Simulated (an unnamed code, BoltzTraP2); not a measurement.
# Band extrema and thermoelectric coefficients of Li3TeCl (invented, started as antiperovskite)

Wanted: the gap, valleys, effective masses and constant-relaxation-time transport of Li3TeCl (invented, started as antiperovskite).

Method: DFT PBEsol, scalar-relativistic, plane waves, PAW, in the unnamed code.

### 1. Set-up

It takes space group Pm-3m (No. 221, cubic). Conventional cell: a = 5.940 Å, b = 5.940 Å, c = 5.940 Å, α = 90.00°, β = 90.00°, γ = 90.00°. Cl has 12 Li at 4.20 Å nearest. Te has 6 Li at 2.97 Å nearest. Li has 2 Te at 2.97 Å nearest. Farther neighbours and most contacts between anions are not listed.

### 2. A first look on a coarse mesh

A coarse mesh with broad smearing shows cheaply whether there is a gap and how far the cell is from rest. The later settings follow from it.

File input.yaml:

```yaml
crystal:
  lattice:
    - [5.94, 0.0, 0.0]
    - [0.0, 5.94, 0.0]
    - [0.0, 0.0, 5.94]
  atoms:
    - { symbol: Cl, position: [0.0, 0.0, 0.0] }
    - { symbol: Te, position: [0.5, 0.5, 0.5] }
    - { symbol: Li, position: [0.5, 0.5, 0.0] }
    - { symbol: Li, position: [0.5, 0.0, 0.5] }
    - { symbol: Li, position: [0.0, 0.5, 0.5] }
kpoints:
  mp_grid: { grid: [4, 4, 4] }
hamiltonian:
  xc: pbesol
scf:
  occupations: { method: gaussian, width: 0.1 }
output:
  forces: true
  stress: true
  eigenvalues: true
```

Command:

```
$ dft run input.yaml --threads 4 --pin off --max-ram 9216MiB --backend cpu --events-out ev --progress --plain --runs-dir out
```

Numbers of over 12 decimals in the logs are rounded to 6 here.

The program printed:

```text
Engine: dft, x86_64-unknown-linux-gnu
Pseudopotentials: kind: paw
Pseudopotential: Cl, paw, valence charge 7, recommended cutoff 420 eV (normal), Cl.paw
Pseudopotential: Te, paw, valence charge 16, recommended cutoff 420 eV (normal), Te.paw
Pseudopotential: Li, paw, valence charge 3, recommended cutoff 420 eV (normal), Li.paw
Functional definition: PBEsol
  exchange = pbesol_x
  correlation = pbesol_c
Crystal: 5 atoms, lattice volume = 209.585 Å³
Basis set: ecut = 420 eV, 4067 PW (Γ), exchange–correlation on 80×80×80 points (8 copies of the dense FFT grid, shifted against one another)
Bands: 21, of which v1, the nominal top of the filled ones, is band 16 counted from 1 (15 counted from 0)
Symmetry: 48 space group operations
Space group: Pm-3m (ITA 221), of the structure as read, at distance tolerance 5.9e-5 Å
k-points: 10 of 64
Non-local potential: Cl, projectors of the file, l = 0: 2, l = 1: 2, l = 2: 2
Non-local potential: Te, projectors of the file, l = 0: 2, l = 1: 2, l = 2: 2, l = 3: 2
Non-local potential: Li, projectors of the file, l = 0: 3, l = 1: 2, l = 2: 1
PAW form: soft (Blöchl's): semilocal exchange-correlation on the pseudo side does not see the compensation charge
PAW frozen core: Cl, regenerated for the run's functional, and the local potential with it (the file was generated under x = pbe(κ = 0.804, μ = 0.219515), c = pbe(β = 0.066725))
PAW frozen core: Te, regenerated for the run's functional, and the local potential with it (the file was generated under x = pbe(κ = 0.804, μ = 0.219515), c = pbe(β = 0.066725))
PAW one-centre angular grid: Cl, 110 points (default); XC on 64 Gauss nodes
PAW one-centre angular grid: Te, 590 points (default); XC on 64 Gauss nodes
PAW one-centre angular grid: Li, 110 points (default); XC on 64 Gauss nodes
Initial density: superposition of atomic densities (neutral atoms: chi_scale 0, normalization atom), corrected by the library's trained network
Initial wavefunctions: pseudopotential atomic-orbital guess
Functional: x = pbesol(κ = 0.804, μ = 0.123457), c = pbesol(β = 0.046)
SCF iter   1: F=—  HF=-8575.078106 eV  |F-HF|=—  |Δ(HF+E_count)|=         —  Δρ=2.91e-3  dr2=2.90e-2  ethr=1.77e-3  ⟨swp⟩=6.7  Hψ=1087  notcnv=0
preconditioner: auto → Resta (q_TF=auto, 1.995 Å⁻¹)  ε∞=3.2  [insulator: Δε(μ)=2.434 eV  Ē_g=6.400 eV  σ=0.100 eV  W_gap=1.00  n_scr=26 (ndim 8)  ℏωp=9.6 eV  f_vac=0.141  D(μ)=0.00/eV (n_scr^D=0)  ε∞_Penn≈3.2]
SCF iter   2: F=—  HF=-8575.072881 eV  |F-HF|=—  |Δ(HF+E_count)|=   5.22e-3  Δρ=1.48e-3  dr2=5.54e-3  ethr=9.06e-5  ⟨swp⟩=2.0  Hψ=334  notcnv=0  defer=1
SCF iter   3: F=—  HF=-8575.074873 eV  |F-HF|=—  |Δ(HF+E_count)|=   1.99e-3  Δρ=4.23e-4  dr2=8.26e-4  ethr=1.73e-5  ⟨swp⟩=2.2  Hψ=282  notcnv=0
automatic band count: iteration 3 solves 20 bands in place of 21: the levels show a gap, and the empty bands left out lie too high to hold charge; the band table lists the bands solved (type scf.n_extra_bands for more)
SCF iter   4: F=—  HF=-8575.075775 eV  |F-HF|=—  |Δ(HF+E_count)|=   9.01e-4  Δρ=1.45e-4  dr2=1.03e-4  ethr=2.58e-6  ⟨swp⟩=2.0  Hψ=261  notcnv=0
SCF iter   5: F=—  HF=-8575.075983 eV  |F-HF|=—  |Δ(HF+E_count)|=   2.08e-4  Δρ=3.18e-5  dr2=3.56e-6  ethr=3.23e-7  ⟨swp⟩=2.0  Hψ=268  notcnv=0
SCF iter   6: F=—  HF=-8575.076082 eV  |F-HF|=—  |Δ(HF+E_count)|=   9.98e-5  Δρ=8.67e-6  dr2=2.03e-7  ethr=1.11e-8  ⟨swp⟩=2.0  Hψ=360  notcnv=0
SCF iter   7: F=-8575.076083 eV  HF=-8575.076083 eV  |F-HF|=2.97e-8  |Δ(HF+E_count)|=   4.45e-7  Δρ=2.60e-6  dr2=3.10e-8  ethr=3.13e-10  ⟨swp⟩=7.8  Hψ=983  notcnv=0
SCF 1 converged in 7 iterations: F = -8575.076083 eV  dr2 = 3.10e-8
  greatest PAW one-centre occupation: 0.999 electrons in one spin orbital (limit 2), on the Li atom at site 3 (counted from 0), in its partial waves of l = 0
SCF converged after 7 iterations
Free energy (F): -8575.076083 eV
Harris-Foulkes:  -8575.076083 eV  (|F-HF|=2.97e-8)
Internal energy: -8575.076083 eV  (E = F + TS)
E sigma→0 (E₀):  -8575.076083 eV
Fermi energy:    0.090811 eV
--- Per-component energies (eV) ---
  E_band       = -702.705531
  E_kinetic    = 398.996822
  E_local      = -3017.907301  (includes V_loc(G=0)·N_el)
  E_nonlocal   = -378.615930
  E_hartree    = 1485.239088
  E_xc         = -257.157760
  E_vxc        = -261.470581  (∫ρ·V_xc dr)
  E_paw        = -5286.001859  (= ΣΔE_a)
  E_vpaw       = -414.181994  (= ΣTr[D̂ρ^β])
  E_aug_tail   = -0.000058  (compensation charges beyond the density's cutoff)
  E_ewald      = -1520.082333
  E_core_change = 0.453247  (= ΣΔE_core)
  E_smearing   = -0.000000  (= −TS)
  E_closure    = -0.000000  (closes the sum)
  Σ components = -8575.076083   (vs F -8575.076083, Δ=0.00e0)
--- Forces (eV/Å), atoms counted from 1 ---
  atom   1  Cl    -0.00000000    -0.00000000     0.00000000
  atom   2  Te     0.00000000    -0.00000000    -0.00000000
  atom   3  Li     0.00000000     0.00000000    -0.00000000
  atom   4  Li     0.00000000    -0.00000000     0.00000000
  atom   5  Li     0.00000000     0.00000000     0.00000000
  max |Σ_I F_I| component: 4.79e-29 eV/Å
--- Stress (GPa, compression-positive) ---
       -3.408181       0.000000       0.000000
        0.000000      -3.408181       0.000000
        0.000000       0.000000      -3.408181
  P = ⅓ Tr σ = -3.4082 GPa (-34.082 kbar)
--- Band table (eV; the first three rows and the last of 10) ---
  k-point 0: bands = [... 12 lower, -1.8974, -1.2153, -1.2153, -1.2153, 1.3417, 3.3115, 3.3115, 5.5726]
  k-point 1: bands = [... 12 lower, -1.8271, -1.3729, -1.2669, -1.2669, 1.8743, 3.4955, 3.5159, 4.7783]
  k-point 2: bands = [... 12 lower, -1.7358, -1.5022, -1.3397, -1.3397, 2.6107, 3.4732, 3.8467, 4.3543]
  k-point 9: bands = [... 12 lower, -1.8132, -1.4777, -1.4777, -1.4777, 3.0428, 3.0428, 3.0428, 5.2989]
```

It took 0.43 s on 4 threads of AMD EPYC 9R45, shared host; peak memory 0.54 GiB; 1.3 s of CPU time.

Reading the cycles: dr2 is the Hartree energy of the density residual (eV), the measure of convergence; HF is the Harris–Foulkes estimate of the energy, which meets the free energy F at convergence.

This step gave:

- free energy: -8575.0761 eV
- pressure: -3.408 GPa
- energy per atom: -1715.0152 eV
- volume per atom: 41.92 Å³
- VBM k: 0, -0.5, -0.5
- CBM k: 0, 0, 0
- gap on the ground-state mesh: 2.509 eV
- direct gap on the ground-state mesh: 2.557 eV

The cell starts stretched (-3.4 GPa), and the mesh shows a gap of 2.51 eV.

### 3. Relaxation, k-mesh 4×4×4

Band edges move by tens of meV for each per cent of volume, so cell and ions are relaxed before anything is read from the bands.

input.yaml: that of step 2 with these lines changed.

```diff
@@ -16,3 +16,3 @@
 scf:
-  occupations: { method: gaussian, width: 0.1 }
+  occupations: { method: gaussian, width: 0.02 }
 output:
@@ -21 +21,6 @@
   eigenvalues: true
+relax:
+  adjacent_minimum: "off"
+  f_tol: 0.005
+  max_steps: 80
+  cell: { stress_tol: 0.05 }
```

The program printed:

```text
[...]
Crystal: 5 atoms, lattice volume = 209.585 Å³
Basis set: ecut = 420 eV, 4067 PW (Γ), exchange–correlation on 80×80×80 points (8 copies of the dense FFT grid, shifted against one another)
Bands: 21, of which v1, the nominal top of the filled ones, is band 16 counted from 1 (15 counted from 0)
Symmetry: 48 space group operations
[...]
k-points: 10 of 64
[...]
SCF iter   1: F=—  HF=-8575.077830 eV  |F-HF|=—  |Δ(HF+E_count)|=         —  Δρ=2.91e-3  dr2=2.92e-2  ethr=1.77e-3  ⟨swp⟩=7.6  Hψ=1142  notcnv=0
[...]
SCF iter   7: F=-8575.076083 eV  HF=-8575.076083 eV  |F-HF|=5.47e-8  |Δ(HF+E_count)|=   4.23e-7  Δρ=3.88e-6  dr2=6.70e-8  ethr=3.13e-10  ⟨swp⟩=9.7  Hψ=1054  notcnv=0
SCF 1 converged in 7 iterations: F = -8575.076083 eV  dr2 = 6.70e-8
[...]
relax step   1: F+E_penalty+E_count = -8575.07608278 eV  Δ(F+E_penalty+E_count) = +0.000e0 eV  max|allowed force component| = 1.166e-29 eV/Å  Δτ_max = 0.0000 Å  P = -3.408 GPa  Ω = 209.585 Å³  (7 SCF iters, dr2 threshold 1.00e-7 eV, accepted)
Crystal: 5 atoms, lattice volume = 180.403 Å³
Basis set: ecut = 420 eV, 3575 PW (Γ), exchange–correlation on 80×80×80 points (8 copies of the dense FFT grid, shifted against one another)
[...]
iter 1 solved again at ethr=5.67e-4 eV; its pass at ethr=3.10e-3 eV (dr2=1.81e-1 eV) is discarded
[...]
SCF iter   7: F=-8575.670160 eV  HF=-8575.670160 eV  |F-HF|=2.66e-7  |Δ(HF+E_count)|=   4.11e-6  Δρ=5.33e-6  dr2=6.78e-8  ethr=1.56e-9  ⟨swp⟩=9.7  Hψ=1021  notcnv=0
SCF 2 converged in 7 iterations: F = -8575.670160 eV  dr2 = 6.78e-8
relax step   2: F+E_penalty+E_count = -8575.67016033 eV  Δ(F+E_penalty+E_count) = -5.941e-1 eV  max|allowed force component| = 6.242e-30 eV/Å  Δτ_max = 0.0000 Å  P = -3.010 GPa  Ω = 180.403 Å³  energy of the carried Pulay correction = +8.246e-4 eV  (7 SCF iters, dr2 threshold 5.00e-7 eV, accepted)
Crystal: 5 atoms, lattice volume = 154.064 Å³
Basis set: ecut = 420 eV, 2969 PW (Γ), exchange–correlation on 80×80×80 points (8 copies of the dense FFT grid, shifted against one another)
[...]
SCF iter   7: F=-8576.086624 eV  HF=-8576.086624 eV  |F-HF|=2.56e-7  |Δ(HF+E_count)|=   2.23e-6  Δρ=6.07e-6  dr2=8.60e-8  ethr=1.56e-9  ⟨swp⟩=10.0  Hψ=1037  notcnv=0
SCF 3 converged in 7 iterations: F = -8576.086624 eV  dr2 = 8.60e-8
[...]
relax step   3: F+E_penalty+E_count = -8576.08662390 eV  Δ(F+E_penalty+E_count) = -4.165e-1 eV  max|allowed force component| = 5.466e-30 eV/Å  Δτ_max = 0.0000 Å  P = -1.856 GPa  Ω = 154.064 Å³  energy of the carried Pulay correction = +1.683e-3 eV  (7 SCF iters, dr2 threshold 5.00e-7 eV, accepted)
[...]
relax step   4: F+E_penalty+E_count = -8576.19705021 eV  Δ(F+E_penalty+E_count) = -1.104e-1 eV  max|allowed force component| = 3.366e-29 eV/Å  Δτ_max = 0.0000 Å  P = +0.743 GPa  Ω = 130.422 Å³  energy of the carried Pulay correction = +2.567e-3 eV  (6 SCF iters, dr2 threshold 5.00e-7 eV, accepted)
[...]
relax step   5: F+E_penalty+E_count = -8576.20743201 eV  Δ(F+E_penalty+E_count) = -1.038e-2 eV  max|allowed force component| = 2.354e-29 eV/Å  Δτ_max = 0.0000 Å  P = -0.141 GPa  Ω = 136.404 Å³  energy of the carried Pulay correction = +2.332e-3 eV  (6 SCF iters, dr2 threshold 5.00e-7 eV, accepted)
[...]
relax step   6: F+E_penalty+E_count = -8576.20793030 eV  Δ(F+E_penalty+E_count) = -4.983e-4 eV  max|allowed force component| = 2.411e-29 eV/Å  Δτ_max = 0.0000 Å  P = -0.012 GPa  Ω = 135.441 Å³  energy of the carried Pulay correction = +2.369e-3 eV  (5 SCF iters, dr2 threshold 4.98e-8 eV, accepted)
Basis set: ecut = 420 eV, 2601 PW (Γ), exchange–correlation on 72×72×72 points (8 copies of the dense FFT grid, shifted against one another)
[...]
SCF iter   6: F=-8576.206635 eV  HF=-8576.206635 eV  |F-HF|=1.46e-11  |Δ(HF+E_count)|=  4.18e-11  Δρ=6.87e-8  dr2=9.54e-12  ethr=1.00e-12  ⟨swp⟩=5.0  Hψ=695  notcnv=0
SCF 7 converged in 6 iterations: F = -8576.206635 eV  dr2 = 9.54e-12
relax step   7: F+E_penalty+E_count = -8576.20663476 eV  Δ(F+E_penalty+E_count) = +1.296e-3 eV  max|allowed force component| = 4.854e-29 eV/Å  Δτ_max = 0.0000 Å  P = -0.016 GPa  Ω = 135.441 Å³  stress off target by 1.64e-2 GPa  SCF on the basis re-selected at this cell (its energy is not comparable with the rows above)  (6 SCF iters)
basis re-selected at this cell: Δ(F+E_penalty+E_count) = +1.296e-3 eV, ΔP = -0.005 GPa vs the last step (what re-selecting the basis moved, of the pressure what is left beyond the Pulay correction that the steps carried, after the strain that the cell walked since its last selection, with what the two solves' SCF thresholds leave and, on support functions, any second-order correction that the steps lacked; it is no measure of the basis error at this ecutwfc). The dense FFT grid was sized anew with the basis: this SCF ran on 36×36×36 points, the steps before it on 40×40×40, so part of this shift can come from that change (see relax.cell in the input reference). [rest of the remark cut]
SCF converged after 6 iterations
Free energy (F): -8576.206635 eV
[...]
Internal energy: -8576.206635 eV  (E = F + TS)
E sigma→0 (E₀):  -8576.206635 eV
Fermi energy:    2.436681 eV
[...]
--- Stress (GPa, compression-positive) ---
       -0.016365       0.000000      -0.000000
        0.000000      -0.016365      -0.000000
       -0.000000      -0.000000      -0.016365
  P = ⅓ Tr σ = -0.0164 GPa (-0.164 kbar)
--- Band table (eV; the first three rows and the last of 10) ---
  k-point 0: bands = [... 12 lower, -0.5746, 0.5408, 0.5408, 0.5408, 4.1154, 6.0613, 6.0613, 9.0730, ... 1 higher]
  k-point 1: bands = [... 12 lower, -0.4115, 0.1854, 0.3966, 0.3966, 4.9437, 6.2809, 6.4610, 7.5589, ... 1 higher]
  k-point 2: bands = [... 12 lower, -0.0896, -0.0896, 0.0908, 0.0908, 6.1313, 6.6624, 6.7363, 7.0388, ... 1 higher]
  k-point 9: bands = [... 12 lower, -0.2535, -0.0650, -0.0650, -0.0650, 5.4924, 5.4924, 5.4924, 8.6905, ... 1 higher]
--- Relaxed structure (6 steps of the walk, 6 accepted, 1 SCFs on fresh bases) ---
  F+E_penalty+E_count = -8576.20663476 eV   max|allowed force component| = 4.854e-29 eV/Å   (the final SCF, on the basis selected at the relaxed cell)
  cell:  # Å, volume = 135.4415 Å³
    - [5.135514, 0, 0]
    - [0, 5.135514, 0]
    - [0, 0, 5.135514]
  atoms:
    - { symbol: Cl, position: [0, 0, 0] }
    - { symbol: Te, position: [0.500000, 0.500000, 0.500000] }
    - { symbol: Li, position: [0.500000, 0.500000, 0] }
    - { symbol: Li, position: [0.500000, 0, 0.500000] }
    - { symbol: Li, position: [0, 0.500000, 0.500000] }
```

Run time: 2.6 s. Hardware: 4 threads; peak memory 0.57 GiB; 8.5 s of CPU time.

The steps of the relaxation:

```
step  energy less that of the first step (eV)  largest force component (eV/Å)  pressure (GPa)  volume (Å³)
   1                                   0.0000                          0.0000           -3.41       209.58
   2                                  -0.5941                          0.0000           -3.01       180.40
   3                                  -1.0105                          0.0000           -1.86       154.06
   4                                  -1.1210                          0.0000            0.74       130.42
   5                                  -1.1313                          0.0000           -0.14       136.40
   6                                  -1.1318                          0.0000           -0.01       135.44
  7*                                  -1.1306                          0.0000           -0.02       135.44
```

Relaxation steps marked * repeat the geometry before them on a plane-wave basis chosen anew for their cell, so energy and pressure can jump there.

The run keeps the 48 symmetry operations that it works with, so distortions that break them were not tested.

```
     cell as run  before  after   change
           a (Å)   5.940  5.136  -13.5 %
           b (Å)   5.940  5.136  -13.5 %
           c (Å)   5.940  5.136  -13.5 %
volume (Å³/atom)   41.92  27.09  -35.4 %
```

The relaxed structure:

```
Cl Te Li
1.0
     5.13551    0.00000    0.00000
     0.00000    5.13551    0.00000
     0.00000    0.00000    5.13551
Cl Te Li
1 1 3
Cartesian
  0.0000 0.0000 0.0000
  2.5678 2.5678 2.5678
  2.5678 2.5678 0.0000
  2.5678 0.0000 2.5678
  0.0000 2.5678 2.5678
```

This step gave:

```yaml
free_energy: -8576.2066 eV
pressure: -0.01636 GPa
energy_per_atom: -1715.2413 eV
volume_per_atom: 27.09 Å³
gap_on_the_ground_state_mesh: 3.358 eV
direct_gap_on_the_ground_state_mesh: 3.466 eV
```

The relaxation ends with a pressure of -0.02 GPa.

### 4. Relaxing the structure, k-mesh 6×6×6

This relaxation starts from the cell in which the run before ended, with a plane-wave basis chosen for that cell.

input.yaml: that of step 3 with these lines changed.

```diff
@@ -2,5 +2,5 @@
   lattice:
-    - [5.94, 0.0, 0.0]
-    - [0.0, 5.94, 0.0]
-    - [0.0, 0.0, 5.94]
+    - [5.135513787, 0.0, 0.0]
+    - [0.0, 5.135513787, 0.0]
+    - [0.0, 0.0, 5.135513787]
   atoms:
@@ -12,3 +12,3 @@
 kpoints:
-  mp_grid: { grid: [4, 4, 4] }
+  mp_grid: { grid: [6, 6, 6] }
 hamiltonian:
```

The program printed:

```text
[...]
Crystal: 5 atoms, lattice volume = 135.441 Å³
Basis set: ecut = 420 eV, 2601 PW (Γ), exchange–correlation on 72×72×72 points (8 copies of the dense FFT grid, shifted against one another)
Bands: 21, of which v1, the nominal top of the filled ones, is band 16 counted from 1 (15 counted from 0)
Symmetry: 48 space group operations
[...]
k-points: 20 of 216
[...]
cell:  # Å, volume = 135.4415 Å³
    - [5.135513787, 0.0, 0.0]
    - [0.0, 5.135513787, 0.0]
    - [0.0, 0.0, 5.135513787]
  atoms:
    - { symbol: Cl, position: [0.0, 0.0, 0.0] }
    - { symbol: Te, position: [0.500000, 0.500000, 0.500000] }
    - { symbol: Li, position: [0.500000, 0.500000, 0.0] }
    - { symbol: Li, position: [0.500000, 0.0, 0.500000] }
    - { symbol: Li, position: [0.0, 0.500000, 0.500000] }
[key lines of the parts left out:]
SCF converged after 5 iterations
Free energy (F): -8576.206744 eV
Fermi energy:    2.436587 eV
P = ⅓ Tr σ = -0.0169 GPa (-0.169 kbar)
```

It took 0.91 s on 4 threads; peak memory 0.53 GiB.

Little changed from the start: no atom moved by 0.005 Å and no cell edge by 0.1 %.

Numbers from this step:

```yaml
free_energy: -8576.2067 eV
pressure: -0.01694 GPa
```

### 5. Tight relaxation

The runs that follow take small differences, which need a base closer to rest than an ordinary relaxation gives.

input.yaml: that of step 4 with these lines changed.

```diff
@@ -16,3 +16,3 @@
 scf:
-  occupations: { method: gaussian, width: 0.02 }
+  occupations: { method: fixed }
 output:
@@ -23,4 +23,4 @@
   adjacent_minimum: "off"
-  f_tol: 0.005
-  max_steps: 80
-  cell: { stress_tol: 0.05 }
+  f_tol: 0.001
+  max_steps: 60
+  cell: { stress_tol: 0.01 }
```

The program printed:

```text
[...]
Crystal: 5 atoms, lattice volume = 135.441 Å³
Basis set: ecut = 420 eV, 2601 PW (Γ), exchange–correlation on 72×72×72 points (8 copies of the dense FFT grid, shifted against one another)
Bands: 21, of which v1, the nominal top of the filled ones, is band 16 counted from 1 (15 counted from 0)
Symmetry: 48 space group operations
[...]
k-points: 20 of 216
[...]
--- Relaxed structure (2 steps of the walk, 2 accepted, 1 SCFs on fresh bases) ---
[...]
cell:  # Å, volume = 135.3491 Å³
    - [5.134346, 0, 0]
    - [0, 5.134346, 0.0]
    - [0, 0.0, 5.134346]
  atoms:
    - { symbol: Cl, position: [0, 0, 0] }
    - { symbol: Te, position: [0.5, 0.5, 0.5] }
    - { symbol: Li, position: [0.5, 0.5, 0] }
    - { symbol: Li, position: [0.5, 0, 0.5] }
    - { symbol: Li, position: [0, 0.5, 0.5] }
[key lines of the parts left out:]
SCF converged after 4 iterations
Free energy (F): -8576.206744 eV
Fermi energy:    0.761745 eV
P = ⅓ Tr σ = -0.0043 GPa (-0.043 kbar)
```

It took 1.2 s on 4 threads; peak memory 0.53 GiB; 4 s of CPU time.

Little changed from the start: no atom moved by 0.005 Å and no cell edge by 0.1 %.

Numbers from this step:

```yaml
pressure: -0.004253 GPa
volume_per_atom: 27.07 Å³
gap_on_the_ground_state_mesh: 3.359 eV
```

(Continued in part 2 of 4.)

[Launcher and loader lines and one remark on files are left out of these logs.]

[Logs are printed without paths, hosts, clocks, repeated set-up lines and the standing remarks that a program may print on its own settings, such as how far it seeks lower states.]

[Hosts, paths, dates, database ids (printed as entryN), source tags and the programs' standing remarks are cut or masked in the printed files.]
